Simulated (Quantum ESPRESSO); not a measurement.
# Band extrema and thermoelectric coefficients of InGa3P4 (ordered alloy, x = 0.75, cubic ordering, run in its primitive cell, cell built by hand)

Aim: where do the bands of InGa3P4 (ordered alloy, x = 0.75, cubic ordering, run in its primitive cell, cell built by hand) have their extrema, how heavy are electrons and holes, and what Seebeck coefficient follows?

Program: Quantum ESPRESSO 7.5. Level of theory: DFT PBEsol, scalar-relativistic, plane waves, GBRV ultrasoft pseudopotentials. Results are calculated unless marked as measured.

This is a report of a sequence of runs, with most program output left out.

The structure was built from a prototype and need not be the compound's stable phase.

## 1. The starting structure

The structure is cubic, space group P-43m (No. 215). Conventional cell: a = 5.555 Å, b = 5.555 Å, c = 5.555 Å, α = 90.00°, β = 90.00°, γ = 90.00°. Nearest to Ga lie 4 P at 2.41 Å. Nearest to In lie 4 P at 2.41 Å. Nearest to P lie 3 Ga at 2.41 Å and 1 In at 2.41 Å. Farther neighbours are not listed.

## 2. A first look on a coarse mesh

A cheap first run: it tells metal from semiconductor and sets the mesh and the occupations of what follows.

Contents of probe.in:

```
 &control
    calculation='scf',
    prefix='x',
    outdir='./tmp',
    pseudo_dir='./pseudo',
    tprnfor=.true.,
    tstress=.true.,
    verbosity='high',
 /
 &system
    ibrav=0,
    nat=8,
    ntyp=3,
    ecutwfc=45.0,
    ecutrho=270.0,
    occupations='smearing',
    smearing='gaussian',
    degauss=0.01,
 /
 &electrons
    conv_thr=1.0d-07,
    mixing_beta=0.7,
    electron_maxstep=100,
 /
ATOMIC_SPECIES
 Ga     69.7230  Ga.upf
 In    114.8180  In.upf
 P      30.9738  P.upf
CELL_PARAMETERS angstrom
     5.555500000    0.000000000    0.000000000
     0.000000000    5.555500000    0.000000000
     0.000000000    0.000000000    5.555500000
ATOMIC_POSITIONS crystal
 Ga     0.000000000   0.000000000   0.500000000
 Ga     0.000000000   0.500000000   0.000000000
 Ga     0.500000000   0.000000000   0.000000000
 In     0.500000000   0.500000000   0.500000000
 P      0.250000000   0.250000000   0.750000000
 P      0.250000000   0.750000000   0.250000000
 P      0.750000000   0.250000000   0.250000000
 P      0.750000000   0.750000000   0.750000000
K_POINTS automatic
 4 4 4 0 0 0
```

Command:

```
$ OMP_NUM_THREADS=1 mpirun -n 4 pw.x -nk 4 -in probe.in > probe.out
```

It took 43 s on 4 MPI ranks of Intel Xeon Platinum 8488C (Sapphire Rapids), shared host; peak memory 0.2 GiB; 2.8 min of CPU time.

This step gave:

```
free energy                  : -19595.6759 eV
energy per atom              : -2449.4595 eV
volume per atom              : 21.43 Å³
pressure                     : 0.068 GPa
gap on the ground-state mesh : 1.246 eV
```

Force by atom:

```
atom  x (eV/Å)  y (eV/Å)  z (eV/Å)  size
 Ga1      0.00      0.00      0.00  0.00
 Ga2      0.00      0.00      0.00  0.00
 Ga3      0.00      0.00      0.00  0.00
 In4      0.00      0.00      0.00  0.00
  P5     -0.90     -0.90      0.90  1.56
  P6     -0.90      0.90     -0.90  1.56
  P7      0.90     -0.90     -0.90  1.56
  P8      0.90      0.90      0.90  1.56
```

The cell starts near rest (0.1 GPa), and the mesh shows a gap of 1.25 eV.

## 3. Relaxing the structure

Band edges move by tens of meV for each per cent of volume, so cell and ions are relaxed before anything is read from the bands.

relax.in, as its differences from probe.in of step 2:

```diff
@@ -1,3 +1,3 @@
  &control
-    calculation='scf',
+    calculation='vc-relax',
     prefix='x',
@@ -7,3 +7,5 @@
     tstress=.true.,
-    verbosity='high',
+    forc_conv_thr=2.0d-05,
+    etot_conv_thr=1.0d-07,
+    nstep=40,
  /
@@ -15,10 +17,14 @@
     ecutrho=270.0,
-    occupations='smearing',
-    smearing='gaussian',
-    degauss=0.01,
+    occupations='fixed',
+    nbnd=47,
  /
  &electrons
-    conv_thr=1.0d-07,
+    conv_thr=1.0d-11,
     mixing_beta=0.7,
     electron_maxstep=100,
+ /
+ &ions
+ /
+ &cell
+    press_conv_thr=0.1,
  /
```

Command:

```
$ OMP_NUM_THREADS=1 mpirun -n 4 pw.x -nk 4 -in relax.in > relax.out
```

Elapsed: 4.4 min, on 4 MPI ranks; peak memory 0.22 GiB; 17 min of CPU time.

Step by step:

```
step  energy less that of the first step (eV)  largest force (eV/Å)  volume (Å³)
   1                                   0.0000                1.5608       171.46
   2                                  -0.1643                1.0037       171.52
   3                                  -0.2673                0.4433       171.02
   4                                  -0.2950                0.0200       170.23
   5                                  -0.2952                0.0036       170.04
   6                                  -0.2952                0.0052       169.92
   7                                  -0.2952                0.0014       169.86
   8                                  -0.2952                0.0001       169.86
   9                                  -0.2896                0.0001       169.86
```

```
conventional cell, symmetrised  before  after  change
                         a (Å)   5.555  5.538  -0.3 %
                         b (Å)   5.555  5.538  -0.3 %
                         c (Å)   5.555  5.538  -0.3 %
              volume (Å³/atom)   21.43  21.23  -0.9 %
```

The atoms that moved most (Å, as changes of fractional coordinates times the final cell):

```
atom      dx      dy      dz  length
  P6  -0.056   0.056  -0.056   0.097
  P7   0.056  -0.056  -0.056   0.097
  P5  -0.056  -0.056   0.056   0.097
  P8   0.056   0.056   0.056   0.097
```

This step gave:

```
free energy                  : -19595.9655 eV
energy per atom              : -2449.4957 eV
volume per atom              : 21.23 Å³
pressure                     : -0.021 GPa
gap on the ground-state mesh : 1.186 eV
```

The relaxation ends with a largest force of 1.4e-4 eV/Å.

## 4. Ground state

The self-consistent density of the unstrained cell, on which its band runs build.

Contents of scf.in:

```
 &control
    calculation='scf',
    prefix='x',
    outdir='./tmp',
    pseudo_dir='./pseudo',
    tprnfor=.true.,
    tstress=.true.,
 /
 &system
    ibrav=0,
    nat=8,
    ntyp=3,
    ecutwfc=45.0,
    ecutrho=270.0,
    occupations='fixed',
    nbnd=47,
 /
 &electrons
    conv_thr=1.0d-12,
    mixing_beta=0.7,
    electron_maxstep=100,
 /
ATOMIC_SPECIES
 Ga     69.7230  Ga.upf
 In    114.8180  In.upf
 P      30.9738  P.upf
CELL_PARAMETERS angstrom
     5.538167466    0.000000000    0.000000000
     0.000000000    5.538167466    0.000000000
     0.000000000    0.000000000    5.538167466
ATOMIC_POSITIONS crystal
 Ga     0.000000000   0.000000000   0.500000000
 Ga     0.000000000   0.500000000   0.000000000
 Ga     0.500000000   0.000000000   0.000000000
 In     0.500000000   0.500000000   0.500000000
 P      0.239859249   0.239859249   0.760140751
 P      0.239859249   0.760140751   0.239859249
 P      0.760140751   0.239859249   0.239859249
 P      0.760140751   0.760140751   0.760140751
K_POINTS automatic
 4 4 4 0 0 0
```

Command:

```
$ OMP_NUM_THREADS=1 mpirun -n 4 pw.x -nk 4 -in scf.in > scf.out
```

The job ended after 42 s (4 MPI ranks; peak memory 0.18 GiB).

At this level the gap is 1.19 eV on the k-mesh of the self-consistent run, which can miss the band edges.

## 5. Bands over the whole zone

Transport needs the bands over the whole zone. They are solved at fixed density on 10×10×10 points, with empty bands.

nscf.in, as its differences from scf.in of step 4:

```diff
@@ -1,3 +1,4 @@
  &control
-    calculation='scf',
+  verbosity = 'high'
+    calculation='nscf',
     prefix='x',
@@ -5,6 +6,5 @@
     pseudo_dir='./pseudo',
-    tprnfor=.true.,
-    tstress=.true.,
  /
  &system
+  nbnd = 59
     ibrav=0,
@@ -15,5 +15,6 @@
     occupations='fixed',
-    nbnd=47,
  /
  &electrons
+  diago_full_acc = .true.
+  diago_thr_init = 1.0d-9
     conv_thr=1.0d-12,
@@ -40,2 +41,2 @@
 K_POINTS automatic
- 4 4 4 0 0 0
+ 10 10 10 0 0 0
```

Command:

```
$ OMP_NUM_THREADS=1 mpirun -n 4 pw.x -nk 4 -in nscf.in > nscf.out
```

Elapsed: 91 s, on 4 MPI ranks; peak memory 0.13 GiB; 6 min of CPU time.

Numbers from this step:

| Property | Result |
| --- | --- |
| gap on the band mesh | 1.186 eV |

## 6. Bands along a path

The levels are followed along a path through the zone.

A path through the symmetry points, for the eye.

bands.in, as its differences from nscf.in of step 5:

```diff
@@ -2,3 +2,3 @@
   verbosity = 'high'
-    calculation='nscf',
+    calculation='bands',
     prefix='x',
@@ -40,3 +40,12 @@
  P      0.760140751   0.760140751   0.760140751
-K_POINTS automatic
- 10 10 10 0 0 0
+K_POINTS crystal
+ 50
+   0.000000000  0.000000000  0.000000000 1
+   0.000000000  0.062500000  0.000000000 1
+   0.000000000  0.125000000  0.000000000 1
+   0.000000000  0.187500000  0.000000000 1
+   0.000000000  0.250000000  0.000000000 1
+   0.000000000  0.312500000  0.000000000 1
+   0.000000000  0.375000000  0.000000000 1
+   0.000000000  0.437500000  0.000000000 1
+      [... 42 more points cut here ...]
```

Command:

```
$ OMP_NUM_THREADS=1 mpirun -n 4 pw.x -nk 4 -in bands.in > bands.out
```

The job ended after 1.9 min (4 MPI ranks; peak memory 0.13 GiB; 7.6 min of CPU time).

Electronic bands along the path, in eV, zero at the Fermi or highest occupied level of the dense run; v1 is the highest filled band, c1 the lowest empty one:

```
    point     v4     v3     v2     v1    c1    c2    c3    c4
        Γ  -2.59   0.00   0.00   0.00  1.19  1.56  1.56  1.56
  halfway  -2.38  -1.53  -0.59  -0.59  1.59  2.17  2.60  2.60
        X  -1.82  -1.82  -1.43  -1.43  2.11  2.12  3.35  3.63
  halfway  -2.32  -2.13  -1.21  -1.17  3.05  3.14  3.46  3.57
        M  -1.53  -1.18  -0.99  -0.99  2.75  2.75  3.31  3.36
  halfway  -2.35  -2.21  -1.25  -0.24  2.01  2.63  2.68  3.01
        Γ  -2.59   0.00   0.00   0.00  1.19  1.56  1.56  1.56
  halfway  -1.97  -1.97  -0.61  -0.61  1.78  2.37  2.37  2.55
        R  -1.21  -0.81  -0.81  -0.81  1.38  1.38  1.38  1.94
  halfway  -1.65  -1.57  -1.47  -1.15  2.37  2.71  3.25  3.41
        X  -1.82  -1.82  -1.43  -1.43  2.11  2.12  3.35  3.63
jump to R  -1.21  -0.81  -0.81  -0.81  1.38  1.38  1.38  1.94
  halfway  -1.47  -1.18  -0.94  -0.94  2.29  2.29  2.48  2.90
        M  -1.53  -1.18  -0.99  -0.99  2.75  2.75  3.31  3.36
```

On this path the gap is direct, 1.19 eV, with the valence top at Γ and the conduction bottom at Γ.

## 7. Effective masses

The curvature is taken from levels at small steps around each extremum, in 13 directions and at two step lengths.

Edit bands.in of step 6 so:

```diff
@@ -41,11 +41,11 @@
 K_POINTS crystal
- 50
+ 159
    0.000000000  0.000000000  0.000000000 1
-   0.000000000  0.062500000  0.000000000 1
-   0.000000000  0.125000000  0.000000000 1
-   0.000000000  0.187500000  0.000000000 1
-   0.000000000  0.250000000  0.000000000 1
-   0.000000000  0.312500000  0.000000000 1
-   0.000000000  0.375000000  0.000000000 1
-   0.000000000  0.437500000  0.000000000 1
-      [... 42 more points cut here ...]
+   0.007051414  0.000000000  0.000000000 1
+   0.000000000  0.007051414  0.000000000 1
+   0.000000000  0.000000000  0.007051414 1
+   0.004986103  0.004986103  0.000000000 1
+   0.004986103 -0.004986103  0.000000000 1
+   0.004986103  0.000000000  0.004986103 1
+   0.004986103  0.000000000 -0.004986103 1
+      [... 151 more points cut here ...]
```

The job ended after 7.3 min (4 MPI ranks; peak memory 0.14 GiB).

This step gave:

| Item | Value |
| --- | --- |
| gap | 1.186 eV |
| least direct gap at the extrema | 1.186 eV |

Principal masses from central differences at 0.008 and 0.03 1/Å; none where several bands meet, where no mass tensor could be fitted or where the gap at the point is too small for a parabola; 0.04 and 0.08 1/Å away from Γ, extrapolated to zero step, since the plane-wave count jumps with k. Band extrema:

```
      band  point   k1   k2   k3  valleys in the zone  degeneracy  E - E_VBM (eV)  direct gap there (eV)  m1 (m_e)  m2 (m_e)  m3 (m_e)  DOS mass of one valley (m_e)  conductivity mass (m_e)  non-parabolicity (1/eV)
conduction      Γ    0    0    0                    1           1           1.186                  1.186     0.122     0.122     0.122                         0.122                    0.122                        -
conduction      R  0.5  0.5  0.5                    1           3           1.383                  2.189         -         -         -                             -                        -                        -
   valence      Γ    0    0    0                    1           3               0                  1.186         -         -         -                             -                        -                        -
```

Cartesian directions of the cell. Directional masses, by row:

```
      band  point  branch from the edge  offset from the edge (eV)  m along 100 (m_e)  m along 010 (m_e)  m along 001 (m_e)  m along 110 (m_e)  m along 101 (m_e)  m along 011 (m_e)  m along 111 (m_e)
conduction      Γ                     1                          0              0.122              0.122              0.122              0.122              0.122              0.122              0.122
conduction      R                     1                          0              0.199              0.199              0.199              0.353              0.353              0.353              0.522
conduction      R                     2                          0              0.199              0.199              0.199              0.199              0.199              0.199              0.147
conduction      R                     3                          0              0.182              0.182              0.182               0.13               0.13               0.13              0.147
   valence      Γ                     1                          0              0.444              0.444              0.444               3.37               3.37               3.37               1.05
   valence      Γ                     2                          0              0.444              0.444              0.444              0.444              0.444              0.444               1.05
   valence      Γ                     3                          0             0.0944             0.0944             0.0944             0.0797             0.0797             0.0797             0.0758
```

Band alignment, in eV, zero at the valence-band maximum:

```
              energy (eV)
conduction Γ         1.19
conduction R         1.38
conduction R         1.38
conduction R         1.38
   valence Γ         0.00
   valence Γ         0.00
   valence Γ         0.00
```

The refined gap is 1.186 eV, within a few meV of the value on the ground-state mesh. The valence top is threefold here, which spin–orbit coupling would split.

[end of part 1 of 2]

[Launcher and loader lines and one remark on files are left out of these logs.]

[Logs are printed without paths, hosts, clocks, repeated set-up lines and the standing remarks that a program may print on its own settings, such as how far it seeks lower states.]

[Hosts, paths, dates, database ids (printed as entryN), source tags and the programs' standing remarks are cut or masked in the printed files.]
